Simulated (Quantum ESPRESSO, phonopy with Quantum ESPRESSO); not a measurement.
# HfO2 (Fm-3m): a volume series of phonon spectra, part 6 of 8

Wanted: mode Grüneisen parameters of HfO2 and a free-energy fit over volumes.

Quantum ESPRESSO 7.5; DFT LDA, scalar-relativistic, plane waves, GBRV ultrasoft pseudopotentials.

So far. Step 5 (Born charges and dielectric tensor): The Born charges sum to zero within 0.0011 e; the rest is removed before use. Acoustic frequencies in this log differ from zero by the error of the sum rule, which ph.x does not impose. Step 6 (Forces on a displaced cell): At this level the gap is 3.75 eV on the k-mesh of the self-consistent run, which can miss the band edges.

### 8. Lattice dynamics at this volume, V/V0 1

This step: DFT LDA, scalar-relativistic, plane waves, GBRV ultrasoft pseudopotentials (phonopy with Quantum ESPRESSO 4.10.0 / 7.5).

Elapsed: 3.4 min, on 8 threads of Arm Neoverse V1, shared host; 23 min of CPU time.

This step gave:

* point group: m-3m
* highest frequency: 715.9 cm⁻¹
* lowest frequency on the path: -206 cm⁻¹

Phonopy, LO-TO term from ph.x's tensors. The phonon branches at the labelled points (cm⁻¹):

| point | branch 1 | branch 2 | branch 3 | branch 4 | branch 5 | branch 6 | branch 7 | branch 8 | branch 9 |
| --- | --- | --- | --- | --- | --- | --- | --- | --- | --- |
| Γ | 0 | 0 | 0 | 263 | 263 | 605 | 605 | 605 | 640 |
| halfway | 81 | 81 | 198 | 309 | 309 | 414 | 602 | 602 | 681 |
| X | -206 | 107 | 107 | 263 | 331 | 331 | 585 | 585 | 716 |
| halfway | -169 | 108 | 123 | 252 | 340 | 344 | 581 | 588 | 707 |
| U | 79 | 109 | 154 | 224 | 365 | 375 | 568 | 598 | 685 |
| jump to K | 80 | 109 | 154 | 224 | 365 | 375 | 568 | 598 | 685 |
| halfway | 101 | 102 | 170 | 296 | 431 | 513 | 518 | 617 | 629 |
| Γ | 0 | 0 | 0 | 263 | 263 | 605 | 605 | 605 | 640 |
| halfway | 86 | 86 | 148 | 360 | 360 | 567 | 567 | 568 | 622 |
| L | 97 | 97 | 205 | 426 | 426 | 522 | 539 | 539 | 611 |
| halfway | 105 | 153 | 200 | 321 | 329 | 472 | 523 | 630 | 635 |
| W | 111 | 194 | 194 | 205 | 206 | 491 | 491 | 655 | 655 |
| halfway | -126 | 109 | 136 | 243 | 303 | 390 | 562 | 606 | 699 |
| X | -206 | 107 | 107 | 263 | 331 | 331 | 585 | 585 | 716 |

The phonon branches as a text plot (rows in cm⁻¹):

```
    697 |     *************                                 *****
    658 |*****             ***       ***               *****
    620 |*******           ****************************     **
    581 | *     ***********        ***   ****     ***         ***
    543 |  **              *     **          *********      **
    505 |    *              **  *                ***  ******
    466 |                     **                    *****  *
    428 |     **            **  *              *****        *
    389 |                 **     **          **     **       *
    351 |             *****                 *        *        ***
    313 |    *********          *  **      *          *      ****
    274 |****      ****       ** **********            *    *  **
    236 |       ***    **** **                          *  ****
    197 |     **           *****               *************
    159 |    *    *      *****  ***         ***       **   **
    121 |  **      **************  **      *      ***************
     82 |    ******       *     *****    ************
     44 | ***                      ***  ***
      5 |*                            **
    -33 |
    -72 |                *
   -110 |                                                    *
   -148 |          **   *                                     *
   -187 |            ***                                       **
         Γ           X  U|K            Γ         L        W     X
```

The modes has structure finer than the step of the table below, so its rows give means over 25 cm⁻¹, whole bins alone (the curve runs from -210 to 747 cm⁻¹). Peaks (cm⁻¹: height): Hf 103.1: 0.0495, 199.4: 0.0215; O 325.8: 0.0155, 602.5: 0.0297.

Phonopy on the run's constants, 19x19x19 mesh, Gaussian sigma 6.8 cm⁻¹. Table of modes by wavenumber; means over each step; values in 1/cm⁻¹/cell:

| wavenumber (cm⁻¹) | Hf | O |
| --- | --- | --- |
| -175 | 0 | 4.4e-4 |
| -150 | 0 | 3.5e-4 |
| -125 | 0 | 5.8e-4 |
| -100 | 0 | 3.6e-4 |
| -75 | 0 | 2.6e-4 |
| -50 | 0 | 2.0e-4 |
| -25 | 9.4e-7 | 2.4e-4 |
| 0 | 2.0e-5 | 7.8e-6 |
| 25 | 2.9e-4 | 1.7e-4 |
| 50 | 0.00165 | 3.8e-4 |
| 75 | 0.00897 | 0.00106 |
| 100 | 0.0377 | 8.2e-4 |
| 125 | 0.0175 | 9.8e-4 |
| 150 | 0.0112 | 0.00138 |
| 175 | 0.0108 | 0.00205 |
| 200 | 0.0179 | 0.00228 |
| 225 | 0.00784 | 0.00291 |
| 250 | 0.00326 | 0.00334 |
| 275 | 4.6e-4 | 0.00658 |
| 300 | 3.2e-4 | 0.0123 |
| 325 | 2.4e-4 | 0.0149 |
| 350 | 1.6e-4 | 0.0121 |
| 375 | 1.2e-4 | 0.0108 |
| 400 | 9.8e-5 | 0.0109 |
| 425 | 7.7e-5 | 0.0105 |
| 450 | 6.9e-5 | 0.00891 |
| 475 | 6.6e-5 | 0.00872 |
| 500 | 3.0e-5 | 0.00648 |
| 525 | 2.0e-5 | 0.0114 |
| 550 | 2.0e-5 | 0.0136 |
| 575 | 2.9e-5 | 0.0154 |
| 600 | 7.5e-5 | 0.0263 |
| 625 | 4.6e-4 | 0.0235 |
| 650 | 4.4e-4 | 0.0149 |
| 675 | 1.6e-4 | 0.00909 |
| 700 | 4.4e-5 | 0.00494 |
| 725 | 8.8e-7 | 5.9e-4 |

No LO-TO term. Modes at Γ, with each element's share of the kinetic energy:

```csv
mode,frequency (cm⁻¹),symmetry,Hf %,O %
1,0.0,T1u,85,15
2,0.0,T1u,85,15
3,0.0,T1u,85,15
4,263.2,T1u,15,85
5,263.2,T1u,15,85
6,263.2,T1u,15,85
7,604.8,T2g,0,100
8,604.8,T2g,0,100
9,604.8,T2g,0,100
```

Displacements in mode 4 (263.2 cm⁻¹), the largest set to 1:
```
Hf1 -0.18 -0.08 -0.07
O2   1.00  0.44  0.40
O3   1.00  0.44  0.40
```

Displacements in mode 9 (604.8 cm⁻¹), the largest set to 1:
```
Hf1  0.00  0.00  0.00
O2  -0.03 -1.00  0.60
O3   0.03  1.00 -0.60
```

The lowest frequency on the path is -206 cm⁻¹, so the cell is unstable here and gives no valid free energy.

The time given is that of the 2 pw.x runs on displaced cells behind this step.

### 9. Self-consistent run, V/V0 1.015

A tight ground state at this cell gives the energy of this member; its pressure is the stress at this cutoff, which can carry an offset from the finite basis.

This step: DFT LDA, scalar-relativistic, plane waves, GBRV ultrasoft pseudopotentials (Quantum ESPRESSO 7.5).

System of this step: HfO2. The structure is cubic, space group Fm-3m (No. 225). The conventional cell has a = 5.014 Å, b = 5.014 Å, c = 5.014 Å, α = 90.00°, β = 90.00°, γ = 90.00°. Nearest to Hf lie 8 O at 2.17 Å. Nearest to O lie 4 Hf at 2.17 Å. Farther neighbours and most contacts between anions are not listed.

Contents of scf.in:

```
&control
   calculation = 'scf'
   prefix = 'x'
   outdir = './tmp'
   pseudo_dir = './pseudo'
   tprnfor = .true.
   tstress = .true.
/
&system
   ibrav = 0
   nat = 3
   ntyp = 2
   ecutwfc = 45.0
   ecutrho = 270.0
   occupations = 'fixed'
   nbnd = 14
/
&electrons
   conv_thr = 1.0d-12
   mixing_beta = 0.7
   electron_maxstep = 100
/
ATOMIC_SPECIES
 Hf    178.4900  Hf.upf
 O      15.9990  O.upf
CELL_PARAMETERS angstrom
     0.000000000    2.507042529    2.507042529
     2.507042529    0.000000000    2.507042529
     2.507042529    2.507042529    0.000000000
ATOMIC_POSITIONS crystal
 Hf     0.000000000   0.000000000   0.000000000
 O      0.250000000   0.250000000   0.250000000
 O      0.750000000   0.750000000   0.750000000
K_POINTS automatic
 8 8 8 0 0 0
```

Command:

```console
OMP_NUM_THREADS=1 mpirun -n 8 pw.x -nk 8 -in scf.in > scf.out
```

The program printed:

```text
[banner, memory and clock lines left out]
Program PWSCF v.7.5

     Message from routine setup:
     using ibrav=0 with symmetry is DISCOURAGED, use correct ibrav instead

     G-vector sticks info

     bravais-lattice index     =            0
     lattice parameter (alat)  =       6.7000  a.u.
     unit-cell volume          =     212.6727 (a.u.)^3
     number of atoms/cell      =            3
     number of atomic types    =            2
     number of electrons       =        24.00
[...]
atom    3 type  2   force =    -0.00000000   -0.00000000    0.00000000

     Total force =     0.000000     Total SCF correction =     0.000000

     Computing stress (Cartesian axis) and pressure

     negative rho (up, down):  1.167E-01 0.000E+00
          total   stress  (Ry/bohr**3)                   (kbar)     P=      -41.77
[...]
-0.00000000  -0.00028393  -0.00000000           -0.00      -41.77       -0.00
  -0.00000000  -0.00000000  -0.00028393           -0.00       -0.00      -41.77

     XML data file, charge density, pseudopotentials, collected wavefunctions
[key lines of the parts left out:]
!    total energy              =    -223.65870994 Ry
convergence has been achieved in  13 iterations
```

Run time: 3.4 s. Hardware: 8 MPI ranks; 27 s of CPU time.

At this level the gap is 3.71 eV on the k-mesh of the self-consistent run, which can miss the band edges.

### 10. Born charges and dielectric tensor

In a polar crystal the Born charges and ε∞ give the long-range dipole term that a finite supercell misses. They are those of this k-mesh and were not tested on a denser one; where the gap is small they converge slowly, and the LO modes with them.

Contents of ph.in:

```
phonons
&inputph
   prefix = 'x'
   outdir = './tmp'
   fildyn = 'x.dyn'
   tr2_ph = 1.0d-18
   epsil = .true.
/
0.000000000 0.000000000 0.000000000
```

scf.in is that of step 9.

Command:

```console
OMP_NUM_THREADS=1 mpirun -n 8 ph.x -nk 8 -in ph.in > ph.out
```

The program printed:

```text
[banner, memory and clock lines left out]
Program PHONON v.7.5

     ./tmp/x.save/

     IMPORTANT: XC functional enforced from input :
     Exchange-correlation= PZ
                           (   1   1   0   0   0   0   0)
     Any further DFT definition will be discarded
     Please, verify this is what you really want

     G-vector sticks info

     negative rho (up, down):  1.167E-01 0.000E+00
     Reading collected, re-writing distributed wavefunctions in ./tmp/

     Number and degeneracy of irreps per q-point
       N         xq(1)         xq(2)         xq(3)   N irreps
[...]
freq (    1) =      -0.224107 [THz] =      -7.475406 [cm-1]
     freq (    2) =      -0.224107 [THz] =      -7.475406 [cm-1]
     freq (    3) =      -0.224107 [THz] =      -7.475406 [cm-1]
[...]
freq (    8) =      17.714841 [THz] =     590.903500 [cm-1]
     freq (    9) =      17.714841 [THz] =     590.903500 [cm-1]
 **************************************************************************

     Mode symmetry, O_h (m-3m)  point group:

     freq (   1-   3) =         -7.5  [cm-1]   --> T_1u G_15  G_4- I
     freq (   4-   6) =        247.0  [cm-1]   --> T_1u G_15  G_4- I
     freq (   7-   9) =        590.9  [cm-1]   --> T_2g G_25' G_5+ R
```

The job ended after 66 s (8 MPI ranks).

ε∞:

```
5.29 0.00 0.00
0.00 5.29 0.00
0.00 0.00 5.29
```

The Born charges sum to zero within 0.0011 e; the rest is removed before use. Acoustic frequencies in this log differ from zero by the error of the sum rule, which ph.x does not impose.

### 11. Forces on a displaced cell

One atom (for the harmonic constants) or a pair of atoms (for the cubic ones) is moved by a few hundredths of an ångström; the forces on all atoms give a column of force constants. The threshold is tight because the forces are small.

System of this step: HfO2. Symmetry: Imm2, No. 44, orthorhombic system. Conventional cell: a = 7.091 Å, b = 10.028 Å, c = 7.091 Å, α = 90.00°, β = 90.00°, γ = 90.00°. Nearest to Hf lie 8 O at 2.15 to 2.19 Å. Hf has 8 O at 2.17 Å nearest. Nearest to Hf lie 8 O at 2.17 Å. O has 4 Hf at 2.15 to 2.17 Å nearest. Farther neighbours and most contacts between anions are not listed.

Contents of disp-00001.in:

```
&control
   calculation = 'scf'
   prefix = 'x'
   outdir = './tmp'
   pseudo_dir = './pseudo'
   tprnfor = .true.
   disk_io = 'none'
/
&system
   ibrav = 0
   nat = 24
   ntyp = 2
   ecutwfc = 45.0
   ecutrho = 270.0
   occupations = 'fixed'
   nbnd = 98
/
&electrons
   conv_thr = 1.0d-11
   mixing_beta = 0.7
   electron_maxstep = 100
/
ATOMIC_SPECIES
 Hf    178.4900  Hf.upf
 O      15.9990  O.upf
CELL_PARAMETERS angstrom
     0.000000000    5.014085058    5.014085058
     5.014085058    0.000000000    5.014085058
     5.014085058    5.014085058    0.000000000
ATOMIC_POSITIONS crystal
 Hf     0.002820482   0.000000000   0.000000000
 Hf     0.500000000   0.000000000   0.000000000
 Hf     0.000000000   0.500000000   0.000000000
 Hf     0.500000000   0.500000000   0.000000000
 Hf     0.000000000   0.000000000   0.500000000
 Hf     0.500000000   0.000000000   0.500000000
 Hf     0.000000000   0.500000000   0.500000000
 Hf     0.500000000   0.500000000   0.500000000
 O      0.125000000   0.125000000   0.125000000
 O      0.625000000   0.125000000   0.125000000
 O      0.125000000   0.625000000   0.125000000
 O      0.625000000   0.625000000   0.125000000
 O      0.125000000   0.125000000   0.625000000
 O      0.625000000   0.125000000   0.625000000
 O      0.125000000   0.625000000   0.625000000
 O      0.625000000   0.625000000   0.625000000
 O      0.375000000   0.375000000   0.375000000
 O      0.875000000   0.375000000   0.375000000
 O      0.375000000   0.875000000   0.375000000
 O      0.875000000   0.875000000   0.375000000
 O      0.375000000   0.375000000   0.875000000
 O      0.875000000   0.375000000   0.875000000
 O      0.375000000   0.875000000   0.875000000
 O      0.875000000   0.875000000   0.875000000
K_POINTS automatic
 3 3 3 0 0 0
```

Command:

```console
OMP_NUM_THREADS=1 mpirun -n 4 pw.x -nk 4 -in disp-00001.in > disp-00001.out
```

The program printed:

```text
[banner, memory and clock lines left out]
Program PWSCF v.7.5

     Message from routine setup:
     using ibrav=0 with symmetry is DISCOURAGED, use correct ibrav instead

     G-vector sticks info

     bravais-lattice index     =            0
     lattice parameter (alat)  =      13.4000  a.u.
     unit-cell volume          =    1701.3814 (a.u.)^3
     number of atoms/cell      =           24
     number of atomic types    =            2
     number of electrons       =       192.00
[...]
atom    1 type  1   force =    -0.00000000   -0.00855729   -0.00855729
     atom    2 type  1   force =    -0.00000000    0.00509558    0.00509558
     atom    3 type  1   force =     0.00249371   -0.00250382    0.00260115
[...]
atom   23 type  2   force =     0.00032379    0.00056670    0.00056670
     atom   24 type  2   force =    -0.00050657    0.00036062    0.00036062

     Total force =     0.016976     Total SCF correction =     0.000002
     Message from routine punch:
     Nothing written, as per user request (disk_io='none')
[key lines of the parts left out:]
!    total energy              =   -1789.26946804 Ry
convergence has been achieved in  18 iterations
```

The job ended after 2.4 min (4 MPI ranks).

### 12. Phonons, V/V0 1.015

This step: DFT LDA, scalar-relativistic, plane waves, GBRV ultrasoft pseudopotentials (phonopy with Quantum ESPRESSO 4.10.0 / 7.5).

Run time: 3.3 min. Hardware: 8 threads; 23 min of CPU time.

The lowest frequency on the path is -217 cm⁻¹, so the cell is unstable here and gives no valid free energy. The highest zone-centre mode (no LO–TO term) moved by -2.3 % for a volume change of +1.5 %.

The time given is that of the 2 pw.x runs on displaced cells behind this step.

### 13. Self-consistent run, V/V0 0.985

A tight ground state at this cell gives the energy of this member; its pressure is the stress at this cutoff, which can carry an offset from the finite basis.

This step: DFT LDA, scalar-relativistic, plane waves, GBRV ultrasoft pseudopotentials (Quantum ESPRESSO 7.5).

System of this step: HfO2. The structure is cubic, space group Fm-3m (No. 225). Conventional cell: a = 4.964 Å, b = 4.964 Å, c = 4.964 Å, α = 90.00°, β = 90.00°, γ = 90.00°. Hf has 8 O at 2.15 Å nearest. O has 4 Hf at 2.15 Å nearest. Farther neighbours and most contacts between anions are not listed.

Changes to scf.in since step 10:

```diff
@@ -26,5 +26,5 @@
 CELL_PARAMETERS angstrom
-     0.000000000    2.507042529    2.507042529
-     2.507042529    0.000000000    2.507042529
-     2.507042529    2.507042529    0.000000000
+     0.000000000    2.482095177    2.482095177
+     2.482095177    0.000000000    2.482095177
+     2.482095177    2.482095177    0.000000000
 ATOMIC_POSITIONS crystal
```

Command:

```console
OMP_NUM_THREADS=1 mpirun -n 8 pw.x -nk 8 -in scf.in > scf.out
```

The program printed:

```text
[banner, memory and clock lines left out]
Program PWSCF v.7.5

     Message from routine setup:
     using ibrav=0 with symmetry is DISCOURAGED, use correct ibrav instead

     G-vector sticks info

     bravais-lattice index     =            0
     lattice parameter (alat)  =       6.6333  a.u.
     unit-cell volume          =     206.3868 (a.u.)^3
     number of atoms/cell      =            3
     number of atomic types    =            2
     number of electrons       =        24.00
[...]
atom    3 type  2   force =     0.00000000   -0.00000000   -0.00000000

     Total force =     0.000000     Total SCF correction =     0.000000

     Computing stress (Cartesian axis) and pressure

     negative rho (up, down):  1.164E-01 0.000E+00
          total   stress  (Ry/bohr**3)                   (kbar)     P=       45.08
[...]
-0.00000000   0.00030646   0.00000000           -0.00       45.08        0.00
   0.00000000  -0.00000000   0.00030646            0.00       -0.00       45.08

     XML data file, charge density, pseudopotentials, collected wavefunctions
[key lines of the parts left out:]
!    total energy              =    -223.65851376 Ry
convergence has been achieved in  18 iterations
```

The job ended after 4 s (8 MPI ranks).

The run ends at a pressure of 4.51 GPa.

### 14. Zone-centre response

In a polar crystal the Born charges and ε∞ give the long-range dipole term that a finite supercell misses. They are those of this k-mesh and were not tested on a denser one; where the gap is small they converge slowly, and the LO modes with them.

ph.in is that of step 10.

scf.in is that of step 13.

Command:

```console
OMP_NUM_THREADS=1 mpirun -n 8 ph.x -nk 8 -in ph.in > ph.out
```

The program printed:

```text
[banner, memory and clock lines left out]
Program PHONON v.7.5

     ./tmp/x.save/

     IMPORTANT: XC functional enforced from input :
     Exchange-correlation= PZ
                           (   1   1   0   0   0   0   0)
     Any further DFT definition will be discarded
     Please, verify this is what you really want

     G-vector sticks info

     negative rho (up, down):  1.164E-01 0.000E+00
     Reading collected, re-writing distributed wavefunctions in ./tmp/

     Number and degeneracy of irreps per q-point
       N         xq(1)         xq(2)         xq(3)   N irreps
[...]
freq (    1) =      -0.195839 [THz] =      -6.532489 [cm-1]
     freq (    2) =      -0.195839 [THz] =      -6.532489 [cm-1]
     freq (    3) =      -0.195839 [THz] =      -6.532489 [cm-1]
[...]
freq (    8) =      18.545956 [THz] =     618.626515 [cm-1]
     freq (    9) =      18.545956 [THz] =     618.626515 [cm-1]
 **************************************************************************

     Mode symmetry, O_h (m-3m)  point group:

     freq (   1-   3) =         -6.5  [cm-1]   --> T_1u G_15  G_4- I
     freq (   4-   6) =        278.3  [cm-1]   --> T_1u G_15  G_4- I
     freq (   7-   9) =        618.6  [cm-1]   --> T_2g G_25' G_5+ R
```

Run time: 63 s. Hardware: 8 MPI ranks; 8.4 min of CPU time.

The Born charges sum to zero within 0.0012 e; the rest is removed before use. Acoustic frequencies in this log differ from zero by the error of the sum rule, which ph.x does not impose.

### 15. A displaced supercell

One atom (for the harmonic constants) or a pair of atoms (for the cubic ones) is moved by a few hundredths of an ångström; the forces on all atoms give a column of force constants. The threshold is tight because the forces are small.

System of this step: HfO2. Symmetry: Imm2, No. 44, orthorhombic system. Conventional cell: a = 7.020 Å, b = 9.928 Å, c = 7.020 Å, α = 90.00°, β = 90.00°, γ = 90.00°. Nearest to Hf lie 8 O at 2.13 to 2.17 Å. Nearest to Hf lie 8 O at 2.15 Å. Hf has 8 O at 2.15 Å nearest. O has 4 Hf at 2.13 to 2.15 Å nearest. Farther neighbours and most contacts between anions are not listed.

Changes to disp-00001.in since step 11:

```diff
@@ -26,7 +26,7 @@
 CELL_PARAMETERS angstrom
-     0.000000000    5.014085058    5.014085058
-     5.014085058    0.000000000    5.014085058
-     5.014085058    5.014085058    0.000000000
+     0.000000000    4.964190354    4.964190354
+     4.964190354    0.000000000    4.964190354
+     4.964190354    4.964190354    0.000000000
 ATOMIC_POSITIONS crystal
- Hf     0.002820482   0.000000000   0.000000000
+ Hf     0.002848830   0.000000000   0.000000000
  Hf     0.500000000   0.000000000   0.000000000
```

Command:

```console
OMP_NUM_THREADS=1 mpirun -n 4 pw.x -nk 4 -in disp-00001.in > disp-00001.out
```

The program printed:

```text
[banner, memory and clock lines left out]
Program PWSCF v.7.5

     Message from routine setup:
     using ibrav=0 with symmetry is DISCOURAGED, use correct ibrav instead

     G-vector sticks info

     bravais-lattice index     =            0
     lattice parameter (alat)  =      13.2667  a.u.
     unit-cell volume          =    1651.0943 (a.u.)^3
     number of atoms/cell      =           24
     number of atomic types    =            2
     number of electrons       =       192.00
[...]
atom    1 type  1   force =    -0.00000000   -0.00971730   -0.00971730
     atom    2 type  1   force =     0.00000000    0.00530539    0.00530539
     atom    3 type  1   force =     0.00260011   -0.00258417    0.00270455
[...]
atom   23 type  2   force =     0.00002505    0.00084333    0.00084333
     atom   24 type  2   force =    -0.00023425    0.00061564    0.00061564

     Total force =     0.018517     Total SCF correction =     0.000003
     Message from routine punch:
     Nothing written, as per user request (disk_io='none')
[key lines of the parts left out:]
!    total energy              =   -1789.26790853 Ry
convergence has been achieved in  18 iterations
```

The job ended after 2.4 min (4 MPI ranks).

### 16. Lattice dynamics at this volume, V/V0 0.985

This step: DFT LDA, scalar-relativistic, plane waves, GBRV ultrasoft pseudopotentials (phonopy with Quantum ESPRESSO 4.10.0 / 7.5).

Wall time 3.4 min (8 threads).

The lowest frequency on the path is -194 cm⁻¹, so the cell is unstable here and gives no valid free energy. The highest zone-centre mode (no LO–TO term) moved by +2.3 % for a volume change of -1.5 %.

The time given is that of the 2 pw.x runs on displaced cells behind this step.

[end of part 6 of 8]

[Logs are printed without paths, hosts, clocks, repeated set-up lines and the standing remarks that a program may print on its own settings, such as how far it seeks lower states.]

[Hosts, paths, dates, database ids (printed as entryN), source tags and the programs' standing remarks are cut or masked in the printed files.]

[A step with changed settings may run another functional than the one named; its input shows which.]

[Of the runs on displaced cells, only some may be shown.]
